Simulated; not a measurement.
**Deformation potentials of Cs2LiScF6 (Fm-3m) by GW**

Wanted: gap changes of Cs2LiScF6 (Fm-3m) under several strains (per length; ions relaxed at each).

Method: a semilocal functional, HSE06 and G0W0, plane waves, PAW.

**1. Starting point**

Symmetry: Fm-3m, No. 225, cubic system. Conventional cell: a = 8.791 Å, b = 8.791 Å, c = 8.791 Å, α = 90.00°, β = 90.00°, γ = 90.00°. Nearest to Cs lie 12 F at 3.11 Å. Li has 6 F at 2.33 Å nearest. Sc has 6 F at 2.06 Å nearest. Nearest to F lie 1 Sc at 2.06 Å and 1 Li at 2.33 Å and 4 Cs at 3.11 Å. Farther neighbours and most contacts between anions are not listed.

Coordinates:

```cif
data_structure
_symmetry_space_group_name_H-M 'P 1'
_symmetry_Int_Tables_number 1
_cell_length_a 6.2165
_cell_length_b 6.2165
_cell_length_c 6.2165
_cell_angle_alpha 60.000
_cell_angle_beta 60.000
_cell_angle_gamma 60.000
_cell_volume 169.87
loop_
_atom_site_label
_atom_site_type_symbol
_atom_site_fract_x
_atom_site_fract_y
_atom_site_fract_z
_atom_site_occupancy
Cs1 Cs 0.75000 0.75000 0.75000 1
Cs2 Cs 0.25000 0.25000 0.25000 1
Li3 Li 0.50000 0.50000 0.50000 1
Sc4 Sc 0.00000 0.00000 0.00000 1
F5 F 0.76533 0.23467 0.23467 1
F6 F 0.23467 0.23467 0.76533 1
F7 F 0.23467 0.76533 0.76533 1
F8 F 0.23467 0.76533 0.23467 1
F9 F 0.76533 0.23467 0.76533 1
F10 F 0.76533 0.76533 0.23467 1
```

The start is the Materials Project's (PBE, PBE+U or r2SCAN) relaxed structure. Spin-orbit coupling is left out unless a step names it.

**2. Unstrained: relaxing the ions**

A relaxation at this level of theory: leftover forces would pass straight into the levels.

This step: DFT, PBE, plane waves, PAW; PAW set soft_1.

Contents of input.yaml:

```yaml
crystal:
  lattice:
    - [0.0, 4.3957373378, 4.3957373378]
    - [4.3957373378, 0.0, 4.3957373378]
    - [4.3957373378, 4.3957373378, 0.0]
  atoms:
    - { symbol: Cs, position: [0.75, 0.75, 0.75] }
    - { symbol: Cs, position: [0.25, 0.25, 0.25] }
    - { symbol: Li, position: [0.5, 0.5, 0.5] }
    - { symbol: Sc, position: [0.0, 0.0, 0.0] }
    - { symbol: F, position: [0.76533224, 0.23466776, 0.23466776] }
    - { symbol: F, position: [0.23466776, 0.23466776, 0.76533224] }
    - { symbol: F, position: [0.23466776, 0.76533224, 0.76533224] }
    - { symbol: F, position: [0.23466776, 0.76533224, 0.23466776] }
    - { symbol: F, position: [0.76533224, 0.23466776, 0.76533224] }
    - { symbol: F, position: [0.76533224, 0.76533224, 0.23466776] }
kpoints:
  mp_grid: { grid: [4, 4, 4] }
hamiltonian:
  xc: pbe
  pseudopotentials: { kind: paw, paw: { folder: soft_1 } }
scf:
  occupations: { method: fermi_dirac, width: 0.02 }
relax:
  f_tol: 0.01
```

Command:

```sh
dft run input.yaml --threads 2 --pin off --max-ram 92160MiB --backend cuda --events-out ev --progress --plain --runs-dir out --devices 1 --max-vram 13GiB
```

Numbers of over 12 decimals in the logs are rounded to 6 here.

Log:

```text
GPUs: using 1 of 1 available (devices: 1).
Engine: dft, x86_64-unknown-linux-gnu
Pseudopotentials: kind: paw
Pseudopotential: Cs, paw, valence charge 9, recommended cutoff 420 eV (normal), soft_1/Cs.paw
Pseudopotential: Li, paw, valence charge 3, recommended cutoff 420 eV (normal), soft_1/Li.paw
Pseudopotential: Sc, paw, valence charge 11, recommended cutoff 420 eV (normal), soft_1/Sc.paw
Pseudopotential: F, paw, valence charge 7, recommended cutoff 420 eV (normal), soft_1/F.paw
Functional definition: PBE
  parameter kappa = 0.804
  parameter beta = 0.066725
  exchange = pbe_x(kappa = kappa, mu = beta*pi^2/3)
  correlation = pbe_c(beta = beta)
device memory: the entry about to start is reckoned to put 2.4 GiB on a device that reports 60.9 GiB free (of which the cap on the GPU budget leaves the run 13.0 GiB)
GPU FFT provider: cuFFT
GPU libraries: cuBLAS 13.8.2, cuFFT 12.4.0, cuSOLVER 12.3.4
Crystal: 10 atoms, lattice volume = 169.873 Å³
Basis set: ecut = 420 eV, 3287 PW (Γ), exchange–correlation on 90×90×90 points (8 copies of the dense FFT grid, shifted against one another)
Bands: 47, of which v1, the nominal top of the filled ones, is band 37 counted from 1 (36 counted from 0)
Symmetry: 48 space group operations
Space group: Fm-3m (ITA 225), of the structure as read, at distance tolerance 5.5e-5 Å
k-points: 8 of 64
Non-local potential: Cs, projectors of the file, l = 0: 3, l = 1: 2, l = 2: 2, l = 3: 2
Non-local potential: Li, projectors of the file, l = 0: 3, l = 1: 2, l = 2: 1
Non-local potential: Sc, projectors of the file, l = 0: 3, l = 1: 2, l = 2: 3, l = 3: 1
Non-local potential: F, projectors of the file, l = 0: 2, l = 1: 2, l = 2: 1
PAW form: soft (Blöchl's): semilocal exchange-correlation on the pseudo side does not see the compensation charge
PAW one-centre angular grid: Cs, 194 points (default); XC on 64 Gauss nodes
PAW one-centre angular grid: Li, 110 points (default); XC on 96 Gauss nodes
PAW one-centre angular grid: Sc, 590 points (default); XC on 64 Gauss nodes
PAW one-centre angular grid: F, 110 points (default); XC on 64 Gauss nodes
Initial density: superposition of atomic densities (chi_scale 0.1, normalization cell, long waves kept (reshape's long-wave potential 0.00 eV rms))
Initial wavefunctions: pseudopotential atomic-orbital guess
GPU buffer pool allocated for 91125 grid points (all kernels)
GPU transforms: local potential and band sums: pruned to the plane-wave sphere, on 45×45×45
Functional: x = pbe(κ = 0.804, μ = 0.219515), c = pbe(β = 0.066725)
SCF iter   1: F=—  HF=-18555.696894 eV  |F-HF|=—  |Δ(HF+E_count)|=         —  Δρ=1.45e-1  dr2=3.56e1  ethr=3.10e-3  ⟨swp⟩=6.2  Hψ=1550  notcnv=0
[...]
SCF iter   7: F=—  HF=-18548.731561 eV  |F-HF|=—  |Δ(HF+E_count)|=   4.49e-6  Δρ=4.57e-5  dr2=4.75e-6  ethr=9.19e-8  ⟨swp⟩=2.0  Hψ=562  notcnv=0  defer=37
SCF iter   8: F=-18548.731561 eV  HF=-18548.731561 eV  |F-HF|=2.82e-7  |Δ(HF+E_count)|=   1.59e-7  Δρ=1.35e-5  dr2=3.66e-7  ethr=3.38e-9  ⟨swp⟩=4.0  Hψ=1148  notcnv=0
SCF 1 converged in 8 iterations: F = -18548.731561 eV  dr2 = 3.66e-7
[...]
relax step   1: F+E_penalty+E_count = -18548.73156084 eV  Δ(F+E_penalty+E_count) = +0.000e0 eV  max|allowed force component| = 4.734e-2 eV/Å  Δτ_max = 0.0000 Å  (8 SCF iters, dr2 threshold 2.50e-6 eV, accepted)
[...]
relax step   2: F+E_penalty+E_count = -18548.73202832 eV  Δ(F+E_penalty+E_count) = -4.675e-4 eV  max|allowed force component| = 1.240e-2 eV/Å  Δτ_max = 0.0026 Å  (5 SCF iters, dr2 threshold 1.40e-7 eV, accepted)
[...]
relax step   3: F+E_penalty+E_count = -18548.73206253 eV  Δ(F+E_penalty+E_count) = -3.421e-5 eV  max|allowed force component| = 3.692e-5 eV/Å  Δτ_max = 0.0009 Å  (4 SCF iters, accepted)
SCF converged after 4 iterations
Free energy (F): -18548.732063 eV
Harris-Foulkes:  -18548.732063 eV  (|F-HF|=1.85e-8)
Internal energy: -18548.732063 eV  (E = F + TS)
E sigma→0 (E₀):  -18548.732063 eV
Fermi energy:    5.569441 eV
--- Per-component energies (eV) ---
  E_band       = -535.708643
  E_kinetic    = 1699.104116
  E_local      = -5556.023743  (includes V_loc(G=0)·N_el)
  E_nonlocal   = 686.268733
  E_hartree    = 2132.087178
  E_xc         = -921.637392
  E_vxc        = -992.112667  (∫ρ·V_xc dr)
  E_paw        = -12362.265027  (= ΣΔE_a)
  E_vpaw       = -637.128186  (= ΣTr[D̂ρ^β])
  E_aug_tail   = 0.004555  (compensation charges beyond the density's cutoff)
  E_ewald      = -4226.270482
  E_smearing   = -0.000000  (= −TS)
  E_closure    = 0.000000  (closes the sum)
  Σ components = -18548.732063   (vs F -18548.732063, Δ=0.00e0)
--- Forces (eV/Å), atoms counted from 1 ---
  atom   1  Cs     0.00000000     0.00000000     0.00000000
  atom   2  Cs     0.00000000     0.00000000     0.00000000
  atom   3  Li     0.00000000     0.00000000     0.00000000
  atom   4  Sc     0.00000000     0.00000000    -0.00000000
  atom   5  F      0.00003692     0.00000000    -0.00000000
  atom   6  F      0.00000000    -0.00000000     0.00003692
  atom   7  F     -0.00003692     0.00000000    -0.00000000
  atom   8  F      0.00000000     0.00003692     0.00000000
  atom   9  F     -0.00000000    -0.00003692     0.00000000
  atom  10  F      0.00000000    -0.00000000    -0.00003692
  max |Σ_I F_I| component: 1.81e-18 eV/Å
--- Relaxed structure (3 steps of the walk, 3 accepted, 0 SCFs on fresh bases) ---
  F+E_penalty+E_count = -18548.73206253 eV   max|allowed force component| = 3.692e-5 eV/Å
  atoms:
    - { symbol: Cs, position: [0.75, 0.75, 0.75] }
    - { symbol: Cs, position: [0.25, 0.25, 0.25] }
    - { symbol: Li, position: [0.5, 0.5, 0.5] }
    - { symbol: Sc, position: [0, 0, 0] }
    - { symbol: F, position: [0.765733, 0.234267, 0.234267] }
    - { symbol: F, position: [0.234267, 0.234267, 0.765733] }
    - { symbol: F, position: [0.234267, 0.765733, 0.765733] }
    - { symbol: F, position: [0.234267, 0.765733, 0.234267] }
    - { symbol: F, position: [0.765733, 0.234267, 0.765733] }
    - { symbol: F, position: [0.765733, 0.765733, 0.234267] }
```

It took 7.3 s on 1 × NVIDIA H100 80GB HBM3 (shared by 6 runs) with 2 threads of AMD EPYC 7R13 (Zen 3), shared host; peak memory 0.97 GiB.

No atom moved by 0.005 Å in the relaxation.

**3. Unstrained: PBE**

Contents of input.yaml:

```yaml
crystal:
  lattice:
    - [0.0, 4.3957373378, 4.3957373378]
    - [4.3957373378, 0.0, 4.3957373378]
    - [4.3957373378, 4.3957373378, 0.0]
  atoms:
    - { symbol: Cs, position: [0.75, 0.75, 0.75] }
    - { symbol: Cs, position: [0.25, 0.25, 0.25] }
    - { symbol: Li, position: [0.5, 0.5, 0.5] }
    - { symbol: Sc, position: [0.0, 0.0, 0.0] }
    - { symbol: F, position: [0.7657334355, 0.2342665645, 0.2342665645] }
    - { symbol: F, position: [0.2342665645, 0.2342665645, 0.7657334355] }
    - { symbol: F, position: [0.2342665645, 0.7657334355, 0.7657334355] }
    - { symbol: F, position: [0.2342665645, 0.7657334355, 0.2342665645] }
    - { symbol: F, position: [0.7657334355, 0.2342665645, 0.7657334355] }
    - { symbol: F, position: [0.7657334355, 0.7657334355, 0.2342665645] }
kpoints:
  mp_grid: { grid: [4, 4, 4] }
  band_path:
    path:
      - [0.0, 0.0, 0.0]
      - [0.5, 0.0, 0.5]
      - [0.625, 0.25, 0.625]
      - [0.375, 0.375, 0.75]
      - [0.5, 0.5, 0.5]
      - [0.5, 0.25, 0.75]
      - [0.1125, 0.1125, 0.225]
      - [0.075, 0.075, 0.15]
    npoints: 1
hamiltonian:
  xc: pbe
  pseudopotentials: { kind: paw, paw: { folder: soft_1 } }
scf:
  occupations: { method: fermi_dirac, width: 0.02 }
  n_extra_bands: 7
output:
  eigenvalues: true
  forces: true
  stress: true
  write_density: true
  write_potential: true
  elf: true
  volumetric_format: npy
```

Log:

```text
[...]
GPUs: using 1 of 1 available (devices: 1).
[...]
GPU FFT provider: cuFFT
GPU libraries: cuBLAS 13.8.2, cuFFT 12.4.0, cuSOLVER 12.3.4
Crystal: 10 atoms, lattice volume = 169.873 Å³
Basis set: ecut = 420 eV, 3287 PW (Γ), exchange–correlation on 90×90×90 points (8 copies of the dense FFT grid, shifted against one another)
Bands: 44, of which v1, the nominal top of the filled ones, is band 37 counted from 1 (36 counted from 0)
Symmetry: 48 space group operations
[...]
k-points: 8 of 64
[...]
GPU buffer pool allocated for 91125 grid points (all kernels)
[...]
SCF iter   1: F=—  HF=-18555.674989 eV  |F-HF|=—  |Δ(HF+E_count)|=         —  Δρ=1.45e-1  dr2=3.53e1  ethr=3.10e-3  ⟨swp⟩=7.5  Hψ=1431  notcnv=0
[...]
SCF iter   9: F=-18548.732063 eV  HF=-18548.732063 eV  |F-HF|=1.60e-9  |Δ(HF+E_count)|=   4.99e-8  Δρ=1.67e-6  dr2=7.26e-9  ethr=1.35e-10  ⟨swp⟩=16.4  Hψ=2758  notcnv=0
SCF 1 converged in 9 iterations: F = -18548.732063 eV  dr2 = 7.26e-9
[...]
NSCF: frozen V_eff on 8 k-points
SCF converged after 9 iterations
Free energy (F): -18548.732063 eV
[...]
Internal energy: -18548.732063 eV  (E = F + TS)
E sigma→0 (E₀):  -18548.732063 eV
Fermi energy:    5.569476 eV
[...]
--- Forces (eV/Å), atoms counted from 1 ---
  atom   1  Cs     0.00000000     0.00000000    -0.00000000
  atom   2  Cs     0.00000000     0.00000000    -0.00000000
  atom   3  Li     0.00000000    -0.00000000    -0.00000000
  atom   4  Sc    -0.00000000     0.00000000     0.00000000
  atom   5  F      0.00001972    -0.00000000     0.00000000
  atom   6  F     -0.00000000     0.00000000     0.00001972
  atom   7  F     -0.00001972     0.00000000    -0.00000000
  atom   8  F      0.00000000     0.00001972     0.00000000
  atom   9  F     -0.00000000    -0.00001972    -0.00000000
  atom  10  F     -0.00000000    -0.00000000    -0.00001972
  max |Σ_I F_I| component: 1.64e-18 eV/Å
--- Stress (GPa, compression-positive) ---
       -0.030258       0.000000       0.000000
       -0.000000      -0.030258       0.000000
       -0.000000      -0.000000      -0.030258
  P = ⅓ Tr σ = -0.0303 GPa (-0.303 kbar)
--- Band table (eV; the first three rows and the last of 8) ---
  k-point 0: bands = [... 33 lower, 2.1813, 2.1933, 2.1933, 2.1933, 8.9211, 8.9211, 8.9211, 9.8011, ... 3 higher]
  k-point 1: bands = [... 33 lower, 2.0861, 2.1396, 2.1932, 2.1932, 8.9505, 8.9505, 8.9545, 10.4709, ... 3 higher]
  k-point 2: bands = [... 33 lower, 2.1090, 2.1090, 2.1097, 2.1097, 8.9744, 8.9744, 8.9965, 10.7816, ... 3 higher]
  k-point 7: bands = [... 33 lower, 1.9263, 1.9589, 2.1228, 2.1228, 9.0058, 9.0058, 9.0517, 10.4865, ... 3 higher]
```

It took 8.2 s on 1 × NVIDIA H100 80GB HBM3 (shared by 6 runs) with 2 threads; peak memory 0.97 GiB.

Reading the cycles: dr2 is the Hartree energy of the density residual (eV), the measure of convergence; HF is the Harris–Foulkes estimate of the energy, which meets the free energy F at convergence.

This step gave:

- pressure: -0.03026 GPa
- gap: 6.707 eV
- valence top at: k = (0.113, 0.113, 0.225)
- conduction bottom at: Γ
- least direct gap: 6.717 eV

The gap is indirect, with the least direct gap 0.010 eV higher.

**4. Unstrained: G0W0**

Now the one-shot GW correction: screening in the RPA, then the self-energy of the levels asked for. This step takes PAW set soft_1 files.

This step: G0W0 on PBE, plane waves, PAW; PAW set soft_1.

input.yaml, the sections that differ from step 3:

```yaml
kpoints:
  mp_grid: { grid: [4, 4, 4] }
scf:
  occupations: { method: fixed }
gw:
  n_empty_bands: 638
  ecut_chi: 140
  qp_bands: [v3, c3]
  qp_kpoints: band_edges
  screening: { model: contour_deformation }
# crystal, hamiltonian: as in step 3
# output: removed
```

Log:

```text
GPUs: using 1 of 1 available (devices: 1).
[...]
GPU FFT provider: cuFFT
GPU libraries: cuBLAS 13.8.2, cuFFT 12.4.0, cuSOLVER 12.3.4
Crystal: 10 atoms, lattice volume = 169.873 Å³
Basis set: ecut = 420 eV, 3287 PW (Γ)
Bands: 47, of which v1, the nominal top of the filled ones, is band 37 counted from 1 (36 counted from 0)
Symmetry: 48 space group operations
[...]
k-points: 8 of 64
[...]
GPU buffer pool allocated for 91125 grid points (all kernels)
[...]
SCF iter   1: F=—  HF=-18555.675501 eV  |F-HF|=—  |Δ(HF+E_count)|=         —  Δρ=1.45e-1  dr2=3.54e1  ethr=3.10e-3  ⟨swp⟩=4.0  Hψ=1326  notcnv=0  defer=53
[...]
SCF iter  10: F=-18548.732028 eV  HF=-18548.732028 eV  |F-HF|=2.12e-9  |Δ(HF+E_count)|=   1.71e-8  Δρ=9.84e-7  dr2=1.45e-9  ethr=1.35e-10  ⟨swp⟩=9.4  Hψ=1401  notcnv=0
SCF 1 converged in 10 iterations: F = -18548.732028 eV  dr2 = 1.45e-9
[...]
G₀W₀ screening: q 1/8
[... further progress lines ...]
[...]
SCF converged after 10 iterations
Free energy (F): -18548.732028 eV
[...]
Internal energy: -18548.732028 eV  (E = F + TS)
E sigma→0 (E₀):  -18548.732028 eV
Fermi energy:    2.196191 eV
[...]
--- Band table (eV; the first three rows and the last of 8) ---
  k-point 0: bands = [... 33 lower, 2.1814, 2.1933, 2.1933, 2.1933, 8.9213, 8.9213, 8.9213, 9.8011, ... 6 higher]
  k-point 1: bands = [... 33 lower, 2.0861, 2.1396, 2.1932, 2.1932, 8.9506, 8.9506, 8.9546, 10.4709, ... 6 higher]
  k-point 2: bands = [... 33 lower, 2.1091, 2.1091, 2.1097, 2.1097, 8.9745, 8.9745, 8.9966, 10.7816, ... 6 higher]
  k-point 7: bands = [... 33 lower, 1.9263, 1.9589, 2.1228, 2.1228, 9.0059, 9.0059, 9.0518, 10.4865, ... 6 higher]
--- G₀W₀: contour deformation, 6 samples at zero and on the imaginary axis and 0 off it, 64 q-points, 638 empty bands' worth ---
  eigenvalues of the whole cell's RPA ε∞ on this k-mesh (on a slab, of 1 + 4πα/V) = 2.3015, 2.3015, 2.3015; static W/v taken at q = 0 is 0.434496
  gw.qp_kpoints: band_edges: 8 of 8 stored k-points solved, in 1 pass; an edge of the gap read off the rows below is read off those points alone
    ik  band        ε_KS         Σx   Σc(E_QP)       V_xc       Z   E_QP_lin       E_QP  E_QP is
     0    35      2.1933   -31.4545     5.9084   -23.6279  0.7665     0.2232     0.2752  root
     0    36      2.1933   -31.4545     5.9084   -23.6279  0.7665     0.2232     0.2752  root
     0    37      2.1933   -31.4545     5.9084   -23.6279  0.7665     0.2232     0.2752  root
     0    38      8.9213   -11.3559    -5.8194   -19.7398  0.7947    11.5752    11.4857  root
     0    39      8.9213   -11.3559    -5.8194   -19.7398  0.7947    11.5752    11.4857  root
     0    40      8.9213   -11.3559    -5.8194   -19.7398  0.7947    11.5752    11.4857  root
     1    35      2.1396   -31.3393     5.9065   -23.5047  0.7663     0.1585     0.2114  root
     1    36      2.1932   -30.9629     5.5805   -23.4747  0.7729     0.2367     0.2854  root
[...]
7    37      2.1228   -30.9505     5.7239   -23.2947  0.7695     0.1387     0.1909  root
     7    38      9.0059   -11.6438    -5.9058   -20.1572  0.7914    11.7090    11.6135  root
     7    39      9.0059   -11.6438    -5.9058   -20.1572  0.7914    11.7090    11.6135  root
     7    40      9.0518   -11.9584    -5.8774   -20.4562  0.7899    11.7693    11.6722  root
```

Wall time 31 s (1 × NVIDIA H100 80GB HBM3 (shared by 6 runs) with 2 threads); peak memory 1.9 GiB; 43 s of CPU time.

This step gave:

```yaml
bands_summed: 675
rpa_eps_infinity_on_this_mesh_eigenvalues: 2.302, 2.302, 2.302
plane_waves_in_the_screening_matrix: 609
q_points_in_the_mesh: 64
g0w0_gap_on_the_mesh: 11.20 eV
k_of_the_valence_top: 0, 0.25, -0.25
k_of_the_conduction_bottom: 0, 0, 0
starting_gap_on_the_mesh: 6.725 eV
z_at_the_valence_top: 0.7739
z_at_the_conduction_bottom: 0.7947
least_direct_g0w0_gap_on_the_computed_points: 11.21 eV
```

The gap on the mesh goes from 6.73 eV to 11.20 eV, a correction of +4.47 eV. Between the two edge states, bare exchange in place of the xc potential would open the gap by 15.81 eV, and correlation takes back 11.34 eV.

**5. Unstrained: HSE06**

The screened hybrid is the usual rung above semilocal functionals: a quarter of exact exchange, cut off beyond a few ångström.

This step: DFT, HSE06, plane waves, PAW; PAW set soft_1.

input.yaml, as its differences from that of step 4:

```diff
@@ -18,4 +18,15 @@
   mp_grid: { grid: [4, 4, 4] }
+  band_path:
+    path:
+      - [0.0, 0.0, 0.0]
+      - [0.5, 0.0, 0.5]
+      - [0.625, 0.25, 0.625]
+      - [0.375, 0.375, 0.75]
+      - [0.5, 0.5, 0.5]
+      - [0.5, 0.25, 0.75]
+      - [0.1125, 0.1125, 0.225]
+      - [0.075, 0.075, 0.15]
+    npoints: 1
 hamiltonian:
-  xc: pbe
+  xc: hse06
   pseudopotentials: { kind: paw, paw: { folder: soft_1 } }
@@ -23,7 +34,4 @@
   occupations: { method: fixed }
-gw:
-  n_empty_bands: 638
-  ecut_chi: 140
-  qp_bands: [v3, c3]
-  qp_kpoints: band_edges
-  screening: { model: contour_deformation }
+  n_extra_bands: 7
+output:
+  eigenvalues: true
```

Log:

```text
[...]
GPUs: using 1 of 1 available (devices: 1).
[...]
davidson cushion auto → on  (no smearing: the cushion is to keep the highest requested band from converging to the state above it; pin scf.eigensolver.cushion to override)
[...]
GPU FFT provider: cuFFT
GPU libraries: cuBLAS 13.8.2, cuFFT 12.4.0, cuSOLVER 12.3.4
Crystal: 10 atoms, lattice volume = 169.873 Å³
Basis set: ecut = 420 eV, 3287 PW (Γ)
Bands: 44, of which v1, the nominal top of the filled ones, is band 37 counted from 1 (36 counted from 0)
Symmetry: 48 space group operations
[...]
k-points: 8 of 64
[...]
GPU buffer pool allocated for 91125 grid points (all kernels)
[...]
SCF iter   1: F=—  HF=-18555.431793 eV  |F-HF|=—  |Δ(HF+E_count)|=         —  Δρ=1.43e-1  dr2=3.45e1  ethr=1.00e-1  ⟨swp⟩=5.4  Hψ=1083  notcnv=0
[...]
hybrid outer 2: dexx = +1.223e-6 eV, tail = 5.64e-8 eV, Δε = 2.97e-3 eV (about 9.19e-5 eV left of the loop's levels)
[...]
hybrid SCF converged: 2 outer / 11 inner (+6 warm-up), last move |dexx| = 1.22e-6 eV, tail = 5.64e-8 eV
Stability not checked: this state was not tested for a lower state beside it, because the functional holds exact exchange (a hybrid, or Hartree-Fock), whose exchange loop this test does not read (fock_operator; see scf.lower_state_search)
Free energy (F): -18558.101592 eV
Frozen-core exchange: fock
[...]
Internal energy: -18558.101592 eV  (E = F + TS)
E sigma→0 (E₀):  -18558.101592 eV
Fermi energy:    0.646933 eV
[...]
--- Band table (eV; the first three rows and the last of 8) ---
  k-point 0: bands = [... 33 lower, 0.5690, 0.6404, 0.6404, 0.6404, 9.7417, 9.7417, 9.7417, 10.2803, ... 3 higher]
  k-point 1: bands = [... 33 lower, 0.4952, 0.5128, 0.6375, 0.6375, 9.7735, 9.7735, 9.7800, 10.9657, ... 3 higher]
  k-point 2: bands = [... 33 lower, 0.5309, 0.5309, 0.5694, 0.5694, 9.7989, 9.7989, 9.8350, 11.6040, ... 3 higher]
  k-point 7: bands = [... 33 lower, 0.3257, 0.3904, 0.5334, 0.5334, 9.8462, 9.8462, 9.8929, 11.2313, ... 3 higher]
```

The job ended after 55 s (1 × NVIDIA H100 80GB HBM3 (shared by 6 runs) with 2 threads; peak memory 1.4 GiB; 85 s of CPU time).

This step gave:

```
gap                     : 9.081 eV
valence top at          : k = (0.113, 0.113, 0.225)
conduction bottom at    : Γ
least direct gap        : 9.095 eV
exact-exchange fraction : 0.25
```

The gap stands +2.37 eV against PBE.

(Continued in part 2 of 4.)

[Paths, hosts, dates, memory and timing lines, banners, echoed tables and standing remarks are left out of the program output.]

[Logs are printed without paths, hosts, clocks, repeated set-up lines and the standing remarks that a program may print on its own settings, such as how far it seeks lower states.]

[Runs of the session that timed out or met a known fault of the program may be left out.]

[Cells called generated may have been cut or substituted from an entry of the Crystallography Open Database or the Materials Project.]

[Hosts, paths, dates, database ids (printed as entryN), source tags and the programs' standing remarks are cut or masked in the printed files.]
